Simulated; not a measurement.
## Twisted h-SiC/h-AlN monolayer on bilayer, 50.57° (222 atoms): geometry optimisation

Aim: bring twisted h-SiC/h-AlN monolayer on bilayer, 50.57° (222 atoms) to a nearby minimum of the energy and see what moves.

Program: an electronic-structure code. Level of theory: Kohn-Sham DFT, PBE+D3(BJ), PAW (set soft_2), plane waves. Results are calculated unless marked as measured.

**1. The starting structure**

The cell holds 222 atoms: 74 Si, 74 C, 37 Al and 37 N. Its edges and angles: a = 18.948 Å, b = 18.948 Å, c = 18.580 Å, α = 90.0°, β = 90.0°, γ = 120.0°. It derives from SiC and AlN. h-SiC (a = 3.1 Å) under h-AlN (a = 3.13 Å), monolayer on bilayer, commensurate cell of 37 unit cells a layer, twist 50.57 deg, both strained to the mean lattice constant; facing planes 3.19, 3.39 Å apart; 12 Å of vacuum; layers as built, displaced by a Gaussian of 0.01 Å. Regions: layer 1, 74 atoms (37 Si and 37 C); layer 2, 74 atoms (37 Si and 37 C); layer 3, 74 atoms (37 Al and 37 N). Vacuum lies along c.

What the set-up can't give: Sampling is at Γ alone, for a cell whose shortest periodic width is 16 Å.

**2. Single point at the start**

The forces at the start show how far the geometry lies from a minimum of this functional.

The input, input.yaml:

```yaml
crystal:
  lattice:
    - [18.9478, 0.0, 0.0]
    - [-9.4739, 16.40928, 0.0]
    - [0.0, 0.0, 18.58]
  atoms:
    - { symbol: Si, position: [0.11771, 0.82899, 0.32384] }
    - { symbol: C, position: [0.12556, 0.73854, 0.32337] }
    - { symbol: Si, position: [0.1986, 0.01843, 0.32338] }
    - { symbol: C, position: [0.20771, 0.92763, 0.32316] }
    - { symbol: Si, position: [0.14427, 0.55862, 0.32304] }
    - { symbol: C, position: [0.15311, 0.46818, 0.32249] }
    - { symbol: Si, position: [0.22492, 0.74746, 0.32355] }
    - { symbol: C, position: [0.23323, 0.65829, 0.32172] }
    - { symbol: Si, position: [0.30723, 0.93773, 0.3224] }
    - { symbol: C, position: [0.31588, 0.84756, 0.3227] }
    - { symbol: Si, position: [0.09107, 0.09957, 0.3229] }
    - { symbol: C, position: [0.0985, 0.00884, 0.32347] }
    - { symbol: Si, position: [0.17152, 0.28815, 0.32223] }
    - { symbol: C, position: [0.18166, 0.19908, 0.32327] }
    - { symbol: Si, position: [0.25253, 0.47648, 0.32385] }
    - { symbol: C, position: [0.26091, 0.38719, 0.3234] }
    - { symbol: Si, position: [0.33309, 0.66661, 0.32184] }
    - { symbol: C, position: [0.34229, 0.57688, 0.32336] }
    - { symbol: Si, position: [0.41471, 0.85636, 0.32214] }
    - { symbol: C, position: [0.42365, 0.766, 0.32204] }
    - { symbol: Si, position: [0.49524, 0.04569, 0.32217] }
    - { symbol: C, position: [0.50447, 0.95493, 0.32387] }
    - { symbol: Si, position: [0.27889, 0.20612, 0.32302] }
    - { symbol: C, position: [0.28771, 0.11708, 0.32353] }
    - { symbol: Si, position: [0.36004, 0.39593, 0.32266] }
    - { symbol: C, position: [0.36882, 0.306, 0.3224] }
    - { symbol: Si, position: [0.44225, 0.58611, 0.32354] }
    - { symbol: C, position: [0.45085, 0.49575, 0.32245] }
    - { symbol: Si, position: [0.52222, 0.77424, 0.3222] }
    - { symbol: C, position: [0.53073, 0.68487, 0.32322] }
    - { symbol: Si, position: [0.60343, 0.96456, 0.32271] }
    - { symbol: C, position: [0.61266, 0.87381, 0.32374] }
    [... 184 atom lines left out ...]
    - { symbol: Al, position: [0.06351, 0.69342, 0.67752] }
    - { symbol: "N", position: [0.07348, 0.79374, 0.67692] }
    - { symbol: Al, position: [0.95457, 0.50346, 0.6776] }
    - { symbol: "N", position: [0.9643, 0.60351, 0.67654] }
    - { symbol: Al, position: [0.98258, 0.80281, 0.67869] }
    - { symbol: "N", position: [0.99057, 0.90102, 0.67666] }
kpoints:
  mp_grid: { grid: [1, 1, 1] }
hamiltonian:
  xc: pbe
  dispersion: d3bj
scf:
  occupations: { method: gaussian, width: 0.05 }
output:
  forces: true
  populations: true
  dos:
    method: { smearing: { sigma: 0.08 } }
    de: 0.1
    projected:
      site_lists:
        Al: [Al]
        C: [C]
        "N": ["N"]
        Si: [Si]
        layer_1: [0, 1, 2, 3, 4, 5, 6, 7, 8, 9, 10, 11, 12, 13, 14, 15, 16, 17, 18, 19, 20, 21, 22, 23, 24, 25, 26, 27, 28, 29, 30, 31, 32, 33, 34, 35, 36, 37, 38, 39, 40, 41, 42, 43, 44, 45, 46, 47, 48, 49, 50, 51, 52, 53, 54, 55, 56, 57, 58, 59, 60, 61, 62, 63, 64, 65, 66, 67, 68, 69, 70, 71, 72, 73]
        layer_2: [74, 75, 76, 77, 78, 79, 80, 81, 82, 83, 84, 85, 86, 87, 88, 89, 90, 91, 92, 93, 94, 95, 96, 97, 98, 99, 100, 101, 102, 103, 104, 105, 106, 107, 108, 109, 110, 111, 112, 113, 114, 115, 116, 117, 118, 119, 120, 121, 122, 123, 124, 125, 126, 127, 128, 129, 130, 131, 132, 133, 134, 135, 136, 137, 138, 139, 140, 141, 142, 143, 144, 145, 146, 147]
        layer_3: [148, 149, 150, 151, 152, 153, 154, 155, 156, 157, 158, 159, 160, 161, 162, 163, 164, 165, 166, 167, 168, 169, 170, 171, 172, 173, 174, 175, 176, 177, 178, 179, 180, 181, 182, 183, 184, 185, 186, 187, 188, 189, 190, 191, 192, 193, 194, 195, 196, 197, 198, 199, 200, 201, 202, 203, 204, 205, 206, 207, 208, 209, 210, 211, 212, 213, 214, 215, 216, 217, 218, 219, 220, 221]
  eigenvalues: true
```

The run is started by

```bash
> dft run input.yaml --threads 8 --pin off --max-ram 15872MiB --backend cpu --events-out ev --progress --plain --runs-dir out
```

Numbers of over 12 decimals in the logs are rounded to 6 here.

Output:

```text
Engine: dft, aarch64-unknown-linux-gnu
Pseudopotentials: kind: paw
Pseudopotential: Si, paw, valence charge 4, recommended cutoff 420 eV (normal), Si.paw
Pseudopotential: C, paw, valence charge 4, recommended cutoff 420 eV (normal), C.paw
Pseudopotential: Al, paw, valence charge 3, recommended cutoff 420 eV (normal), Al.paw
Pseudopotential: N, paw, valence charge 5, recommended cutoff 420 eV (normal), N.paw
[... 5 lines on functional and potentials left out ...]
Crystal: 222 atoms, lattice volume = 5776.889 Å³
Basis set: ecut = 420 eV, 113019 PW (Γ), exchange–correlation on 256×256×250 points (8 copies of the dense FFT grid, shifted against one another)
Bands: 666, of which v1, the nominal top of the filled ones, is band 444 counted from 1 (443 counted from 0)
Symmetry: 1 space group operations
Space group: P1 (ITA 1), of the structure as read, at distance tolerance 1.8e-4 Å
k-points: 1
[... 9 lines on functional and potentials left out ...]
Initial density: superposition of atomic densities (neutral atoms: chi_scale 0, normalization atom), corrected by the library's trained network
Initial wavefunctions: pseudopotential atomic-orbital guess
Functional: x = pbe(κ = 0.804, μ = 0.219515), c = pbe(β = 0.066725)
SCF iter   1: F=—  HF=-99774.723220 eV  |F-HF|=—  |Δ(HF+E_count)|=         —  Δρ=2.43e-3  dr2=6.25e-1  ethr=1.77e-3  ⟨swp⟩=8.0  Hψ=3847  notcnv=0  defer=130
preconditioner: auto → Resta (q_TF=auto, 1.997 Å⁻¹)  ε∞=3.0  [insulator: Δε(μ)=2.173 eV  Ē_g=10.378 eV  σ=0.050 eV  W_gap=1.00  n_scr=766 (ndim 8)  ℏωp=14.6 eV  f_vac=0.427  D(μ)=0.00/eV (n_scr^D=0)  ε∞_Penn≈3.0  vacuum switching on, ρ_ref=7.8e-3 e/Å³]
SCF iter   2: F=—  HF=-99774.679398 eV  |F-HF|=—  |Δ(HF+E_count)|=   4.38e-2  Δρ=1.24e-3  dr2=1.42e-1  ethr=7.03e-5  ⟨swp⟩=2.0  Hψ=1160  notcnv=0  defer=172
SCF iter   3: F=—  HF=-99774.687842 eV  |F-HF|=—  |Δ(HF+E_count)|=   8.44e-3  Δρ=5.26e-4  dr2=2.45e-2  ethr=1.60e-5  ⟨swp⟩=2.0  Hψ=742  notcnv=0  defer=172
SCF iter   4: F=—  HF=-99774.689194 eV  |F-HF|=—  |Δ(HF+E_count)|=   1.35e-3  Δρ=1.64e-4  dr2=1.79e-3  ethr=2.76e-6  ⟨swp⟩=2.0  Hψ=907  notcnv=0  defer=172
SCF iter   5: F=—  HF=-99774.689529 eV  |F-HF|=—  |Δ(HF+E_count)|=   3.35e-4  Δρ=6.98e-5  dr2=4.19e-4  ethr=2.02e-7  ⟨swp⟩=2.0  Hψ=906  notcnv=0  defer=172
SCF iter   6: F=—  HF=-99774.689514 eV  |F-HF|=—  |Δ(HF+E_count)|=   1.57e-5  Δρ=2.07e-5  dr2=3.90e-5  ethr=4.72e-8  ⟨swp⟩=2.0  Hψ=725  notcnv=0  defer=172
SCF iter   7: F=—  HF=-99774.687949 eV  |F-HF|=—  |Δ(HF+E_count)|=   1.56e-3  Δρ=7.72e-6  dr2=4.75e-6  ethr=4.39e-9  ⟨swp⟩=2.0  Hψ=1110  notcnv=0  defer=203
SCF iter   8: F=—  HF=-99774.687951 eV  |F-HF|=—  |Δ(HF+E_count)|=   1.07e-6  Δρ=2.75e-6  dr2=4.31e-7  ethr=5.34e-10  ⟨swp⟩=2.0  Hψ=906  notcnv=0  defer=203
SCF iter   9: F=-99774.687951 eV  HF=-99774.687951 eV  |F-HF|=3.25e-8  |Δ(HF+E_count)|=   3.03e-7  Δρ=9.68e-7  dr2=9.88e-8  ethr=1.13e-11  ⟨swp⟩=23.0  Hψ=5482  notcnv=0
SCF 1 converged in 9 iterations: F = -99774.687951 eV  dr2 = 9.88e-8
  greatest PAW one-centre occupation: 0.793 electrons in one spin orbital (limit 2), on the N atom at site 187 (counted from 0), in its partial waves of l = 0
SCF converged after 9 iterations
Free energy (F): -99774.687951 eV
Harris-Foulkes:  -99774.687951 eV  (|F-HF|=3.25e-8)
Internal energy: -99774.687951 eV  (E = F + TS)
E sigma→0 (E₀):  -99774.687951 eV
Fermi energy:    1.707333 eV
--- Per-component energies (eV) ---
  E_band       = -4371.613018
  E_kinetic    = 15493.246208
  E_local      = -194911.962810  (includes V_loc(G=0)·N_el)
  E_nonlocal   = 5955.662260
  E_hartree    = 91211.119924
  E_xc         = -11367.326601
  E_vxc        = -11797.697436  (∫ρ·V_xc dr)
  E_paw        = -67308.758463  (= ΣΔE_a)
  E_vpaw       = -1533.116758  (= ΣTr[D̂ρ^β])
  E_aug_tail   = 0.004537  (compensation charges beyond the density's cutoff)
  E_ewald      = 61195.366068
  E_disp       = -42.039074  (pairwise vdW)
  E_smearing   = -0.000000  (= −TS)
  E_closure    = -0.000000  (closes the sum)
  Σ components = -99774.687951   (vs F -99774.687951, Δ=0.00e0)
--- Forces (eV/Å), atoms counted from 1 ---
  atom   1  Si    -0.41478867    -0.13224287    -0.03302436
  atom   2  C      0.26054708     0.07027221    -0.06755972
  atom   3  Si    -0.27474553    -0.56212201     0.06292251
  atom   4  C     -0.19757992     0.36826439    -0.09456148
  atom   5  Si    -0.00140379    -0.08654712    -0.01817209
  atom   6  C      0.15992191     0.04128883    -0.07944852
  atom   7  Si    -0.25093647     0.62668810    -0.02835346
  atom   8  C      0.81965195    -0.37073941    -0.04708533
  atom   9  Si    -0.26772948    -0.54288168     0.14767257
  atom  10  C     -0.13283776    -0.29903839    -0.10040051
  atom  11  Si    -0.28096281    -0.09096767     0.12978902
  atom  12  C      0.45677622    -0.01101399    -0.09899184
  atom  13  Si    -0.32956710     0.01972630     0.17563006
  atom  14  C     -0.47976536    -0.40475575    -0.15996643
[...]
atom 221  Al     0.08839728    -0.37905110    -0.27429893
  atom 222  N      0.17987253     0.15810007     0.20682798
  max |Σ_I F_I| component: 3.71e-4 eV/Å
--- Band table (eV) ---
  k-point 0: bands = ["-13.5427", "-13.3840", "-13.1573", "-13.1545", [... 650 levels ...], "7.0938", "7.1007", "7.1050", "7.1100", "7.1175", "7.1302", "7.1327", "7.1410", "7.1500", "7.1619", "7.1726", "7.2568"]
--- Löwdin populations: 222 sites ---
  site symbol       q [e]
     0     Si      2.8908
     1      C      4.9907
     2     Si      2.8935
[...]
221      N      6.0833
  spilling = 0.011210 (of n_electrons = 888.000000)
```

Elapsed: 1.7 min, on 8 threads of Arm Neoverse V2, shared host; peak memory 8.7 GiB; 13 min of CPU time.

The run gave:

| Quantity | Value |
| --- | --- |
| free energy | -99774.6880 eV |
| free energy per atom | -449.4355 eV/atom |
| SCF cycles | 9 |
| r.m.s. force component | 0.3141 eV/Å |
| longest force | 1.122 eV/Å |
| Fermi energy | 1.707 eV |
| gap (highest filled to lowest empty level) | 2.042 eV |
| spilling of the projection | 0.01121 |

The r.m.s. force component of 0.31 eV/Å sets the starting point.

Length of the force by element:

```tsv
element	coordination	atoms	mean length of the force (eV/Å)	spread	least	most
Al	all	37	0.520	0.181	0.175	0.932
C	all	74	0.482	0.214	0.0869	1.01
N	all	37	0.557	0.226	0.197	1.12
Si	all	74	0.476	0.225	0.0665	1.03
```

**3. Relaxation**

With the cell held, the atoms are moved downhill towards a nearby minimum.

input.yaml, the sections that differ from step 2:

```yaml
output:
  forces: true
relax:
  f_tol: 0.05
  max_steps: 101
# crystal, kpoints, hamiltonian, scf: as in step 2
```

Output:

```text
[...]
Crystal: 222 atoms, lattice volume = 5776.889 Å³
Basis set: ecut = 420 eV, 113019 PW (Γ), exchange–correlation on 256×256×250 points (8 copies of the dense FFT grid, shifted against one another)
Bands: 666, of which v1, the nominal top of the filled ones, is band 444 counted from 1 (443 counted from 0)
Symmetry: 1 space group operations
[...]
k-points: 1
[...]
SCF iter   1: F=—  HF=-99774.723222 eV  |F-HF|=—  |Δ(HF+E_count)|=         —  Δρ=2.43e-3  dr2=6.25e-1  ethr=1.77e-3  ⟨swp⟩=8.0  Hψ=3847  notcnv=0  defer=130
[...]
SCF iter   6: F=-99774.687934 eV  HF=-99774.687936 eV  |F-HF|=2.27e-6  |Δ(HF+E_count)|=   7.77e-5  Δρ=2.00e-5  dr2=3.63e-5  ethr=7.04e-9  ⟨swp⟩=3.0  Hψ=2283  notcnv=0
SCF 1 converged in 6 iterations: F = -99774.687934 eV  dr2 = 3.63e-5
[...]
relax step   1: F+E_penalty+E_count = -99774.68793380 eV  Δ(F+E_penalty+E_count) = +0.000e0 eV  max|allowed force component| = 1.083e0 eV/Å  Δτ_max = 0.0000 Å  (6 SCF iters, dr2 threshold 6.25e-5 eV, accepted)
[...]
relax step   2: F+E_penalty+E_count = -99775.98025120 eV  Δ(F+E_penalty+E_count) = -1.292e0 eV  max|allowed force component| = 6.490e-1 eV/Å  Δτ_max = 0.1947 Å  (7 SCF iters, dr2 threshold 7.33e-5 eV, accepted)
[...]
relax step   3: F+E_penalty+E_count = -99776.74390870 eV  Δ(F+E_penalty+E_count) = -7.637e-1 eV  max|allowed force component| = 4.864e-1 eV/Å  Δτ_max = 0.1960 Å  (7 SCF iters, dr2 threshold 2.63e-5 eV, accepted)
relax step   4: F+E_penalty+E_count = -99777.39404815 eV  Δ(F+E_penalty+E_count) = -6.501e-1 eV  max|allowed force component| = 7.863e-1 eV/Å  Δτ_max = 0.1949 Å  (7 SCF iters, dr2 threshold 8.49e-5 eV, accepted)
relax step   5: F+E_penalty+E_count = -99778.00563115 eV  Δ(F+E_penalty+E_count) = -6.116e-1 eV  max|allowed force component| = 6.541e-1 eV/Å  Δτ_max = 0.1986 Å  (6 SCF iters, dr2 threshold 1.00e-4 eV, accepted)
relax step   6: F+E_penalty+E_count = -99778.24088611 eV  Δ(F+E_penalty+E_count) = -2.353e-1 eV  max|allowed force component| = 2.573e0 eV/Å  Δτ_max = 0.1948 Å  (6 SCF iters, dr2 threshold 1.00e-4 eV, accepted)
relax step   7: F+E_penalty+E_count = -99778.80118324 eV  Δ(F+E_penalty+E_count) = -5.603e-1 eV  max|allowed force component| = 1.809e0 eV/Å  Δτ_max = 0.2000 Å  (7 SCF iters, dr2 threshold 1.00e-4 eV, accepted)
relax step   8: F+E_penalty+E_count = -99779.66993004 eV  Δ(F+E_penalty+E_count) = -8.687e-1 eV  max|allowed force component| = 7.660e-1 eV/Å  Δτ_max = 0.1995 Å  (7 SCF iters, dr2 threshold 1.00e-4 eV, accepted)
relax step   9: F+E_penalty+E_count = -99779.61512323 eV  Δ(F+E_penalty+E_count) = +5.481e-2 eV  max|allowed force component| = 2.358e0 eV/Å  Δτ_max = 0.1952 Å  (7 SCF iters, dr2 threshold 1.00e-4 eV, rejected (line search))
relax step  10: F+E_penalty+E_count = -99780.08155513 eV  Δ(F+E_penalty+E_count) = -4.116e-1 eV  max|allowed force component| = 3.889e-1 eV/Å  Δτ_max = 0.0944 Å  (10 SCF iters, accepted)
relax step  11: F+E_penalty+E_count = -99780.30741052 eV  Δ(F+E_penalty+E_count) = -2.259e-1 eV  max|allowed force component| = 4.409e-1 eV/Å  Δτ_max = 0.1000 Å  (6 SCF iters, dr2 threshold 2.71e-5 eV, accepted)
relax step  12: F+E_penalty+E_count = -99780.50663913 eV  Δ(F+E_penalty+E_count) = -1.992e-1 eV  max|allowed force component| = 6.152e-1 eV/Å  Δτ_max = 0.1500 Å  (6 SCF iters, dr2 threshold 5.01e-5 eV, accepted)
relax step  13: F+E_penalty+E_count = -99780.73736611 eV  Δ(F+E_penalty+E_count) = -2.307e-1 eV  max|allowed force component| = 6.563e-1 eV/Å  Δτ_max = 0.2000 Å  (6 SCF iters, dr2 threshold 1.00e-4 eV, accepted)
relax step  14: F+E_penalty+E_count = -99780.87228304 eV  Δ(F+E_penalty+E_count) = -1.349e-1 eV  max|allowed force component| = 2.833e-1 eV/Å  Δτ_max = 0.2000 Å  (6 SCF iters, dr2 threshold 1.00e-4 eV, accepted)
relax step  15: F+E_penalty+E_count = -99780.92901976 eV  Δ(F+E_penalty+E_count) = -5.674e-2 eV  max|allowed force component| = 1.517e-1 eV/Å  Δτ_max = 0.2000 Å  (7 SCF iters, dr2 threshold 1.50e-5 eV, accepted)
relax step  16: F+E_penalty+E_count = -99780.93860644 eV  Δ(F+E_penalty+E_count) = -9.587e-3 eV  max|allowed force component| = 1.407e-1 eV/Å  Δτ_max = 0.1906 Å  (7 SCF iters, dr2 threshold 4.29e-6 eV, accepted)
relax step  17: F+E_penalty+E_count = -99780.94113374 eV  Δ(F+E_penalty+E_count) = -2.527e-3 eV  max|allowed force component| = 1.128e-1 eV/Å  Δτ_max = 0.0188 Å  (6 SCF iters, dr2 threshold 5.67e-6 eV, accepted)
relax step  18: F+E_penalty+E_count = -99780.94528303 eV  Δ(F+E_penalty+E_count) = -4.149e-3 eV  max|allowed force component| = 3.033e-2 eV/Å  Δτ_max = 0.0125 Å  (6 SCF iters, dr2 threshold 8.18e-6 eV, accepted)
[...]
relax step  19: F+E_penalty+E_count = -99780.94528370 eV  Δ(F+E_penalty+E_count) = -6.674e-7 eV  max|allowed force component| = 3.035e-2 eV/Å  Δτ_max = 0.0000 Å  (4 SCF iters, accepted)
SCF converged after 4 iterations
Free energy (F): -99780.945284 eV
[...]
Internal energy: -99780.945284 eV  (E = F + TS)
E sigma→0 (E₀):  -99780.945284 eV
Fermi energy:    1.637547 eV
[...]
--- Forces (eV/Å), atoms counted from 1 ---
  atom   1  Si     0.00344334     0.00077886     0.00215306
  atom   2  C     -0.00597227    -0.00287300    -0.00141995
  atom   3  Si     0.00100296    -0.00075398     0.00105804
  atom   4  C     -0.00517373    -0.00152760    -0.00287824
  atom   5  Si     0.00504796     0.00027673     0.00064348
  atom   6  C      0.00105004    -0.00170029    -0.00271970
  atom   7  Si     0.00619255    -0.00012373     0.00139109
  atom   8  C     -0.00554262     0.00024536    -0.00137037
  atom   9  Si     0.00684385     0.00482101     0.00293274
  atom  10  C     -0.00484601    -0.00013334    -0.00328285
  atom  11  Si    -0.00073705     0.00228264     0.00111818
  atom  12  C      0.00154164     0.00103775    -0.00112858
  atom  13  Si    -0.00397471     0.00422578     0.00253392
  atom  14  C      0.00374621    -0.00318911    -0.00108171
[...]
atom 221  Al     0.00302639    -0.00358332    -0.00359032
  atom 222  N      0.00068183     0.00120284     0.00194376
  max |Σ_I F_I| component: 3.70e-4 eV/Å
--- Relaxed structure (19 steps of the walk, 18 accepted, 0 SCFs on fresh bases) ---
  F+E_penalty+E_count = -99780.94528370 eV   max|allowed force component| = 3.035e-2 eV/Å
  atoms:
    - { symbol: Si, position: [0.117311, 0.828930, 0.322880] }
    - { symbol: C, position: [0.126014, 0.738593, 0.320188] }
    - { symbol: Si, position: [0.198558, 0.018599, 0.325465] }
    - { symbol: C, position: [0.207364, 0.928328, 0.322555] }
[...]
- { symbol: N, position: [0.989607, 0.900932, 0.691202] }
```

Run time: 14 min. Hardware: 8 threads; peak memory 8.5 GiB; 1.7 h of CPU time.

The steps of the relaxation:

```tsv
step	energy less that of the first step (eV)	largest force component (eV/Å)
1	0.0000	1.0833
2	-1.2923	0.6490
3	-2.0560	0.4864
4	-2.7061	0.7863
5	-3.3177	0.6541
6	-3.5530	2.5726
7	-4.1132	1.8090
8	-4.9820	0.7660
9	-4.9272	2.3580
10	-5.3936	0.3889
11	-5.6195	0.4409
12	-5.8187	0.6152
13	-6.0494	0.6563
14	-6.1843	0.2833
15	-6.2411	0.1517
16	-6.2507	0.1407
17	-6.2532	0.1128
18	-6.2573	0.0303
19	-6.2573	0.0303
```

Relaxation step 9 was tried and not accepted.

The atoms that moved most (Å):

```tsv
atom	dx	dy	dz	length
N160	-0.215	0.075	-0.925	0.952
N154	0.134	0.156	-0.921	0.944
N152	-0.080	0.196	-0.917	0.941
N170	-0.152	-0.170	-0.913	0.941
N172	0.043	-0.197	-0.918	0.940
N164	0.219	-0.028	-0.897	0.924
Al169	0.107	-0.151	-0.888	0.907
Al161	0.066	0.171	-0.882	0.901
```

The relaxation changed the energy by -28.2 meV/atom, and atoms moved by 0.30 Å r.m.s., 0.95 Å at most.

**4. Distances and neighbours after relaxation**

Normalised to the volume that the atoms fill. Pair distribution functions g(r), in bins of 0.2 Å:

```tsv
r (Å)	total	C-C	C-Si	C-Al	C-N	Si-Si	Si-Al
1.70	1.89	0.00	6.55	0.00	0.00	0.00	0.00
1.90	2.78	0.00	7.30	0.00	0.00	0.00	0.00
2.10	0.00	0.00	0.00	0.00	0.00	0.00	0.00
2.30	0.06	0.00	0.04	0.49	0.00	0.00	0.00
2.50	0.02	0.00	0.00	0.18	0.00	0.00	0.00
2.70	0.11	0.00	0.00	0.18	0.32	0.00	0.52
2.90	0.18	0.00	0.00	0.00	0.58	0.00	0.58
3.10	2.96	9.13	0.37	0.00	0.12	8.84	0.37
3.30	0.35	0.23	0.23	0.00	0.11	0.46	0.00
3.50	0.95	0.29	2.21	0.30	0.60	0.68	0.69
3.70	1.64	2.54	2.96	0.71	0.63	2.18	0.26
3.90	0.34	0.39	0.08	1.11	0.16	0.16	0.24
4.10	0.49	0.00	0.07	1.23	0.51	0.22	0.79
4.30	0.37	0.00	0.61	0.35	0.79	0.00	0.52
4.50	0.49	0.06	1.29	0.52	0.42	0.12	0.48
4.70	1.48	0.70	4.10	0.13	0.38	0.90	0.34
4.90	0.78	1.08	1.11	0.24	0.35	0.78	0.46
5.10	0.24	0.10	0.00	0.23	0.66	0.05	0.79
5.30	0.70	1.56	0.00	0.43	0.64	1.78	0.43
5.50	0.82	1.72	0.14	0.32	0.56	1.79	0.60
5.70	0.91	1.93	0.98	0.67	0.35	1.83	0.49
5.90	0.36	0.60	0.26	0.70	0.35	0.32	0.42
6.10	0.44	0.45	0.32	0.39	0.33	0.52	0.23
6.30	1.00	1.87	0.80	0.65	0.40	1.99	0.31
6.50	0.84	0.00	2.02	0.63	0.52	0.00	0.46
6.70	0.37	0.00	0.16	0.51	0.47	0.00	0.89
6.90	0.36	0.05	0.46	0.51	0.78	0.03	0.37
7.10	0.79	0.59	1.22	0.70	0.65	0.84	0.82
```

[end of part 1 of 2]

[Logs are printed without paths, hosts, clocks, repeated set-up lines and the standing remarks that a program may print on its own settings, such as how far it seeks lower states.]

[Hosts, paths, dates, database ids (printed as entryN), source tags and the programs' standing remarks are cut or masked in the printed files.]
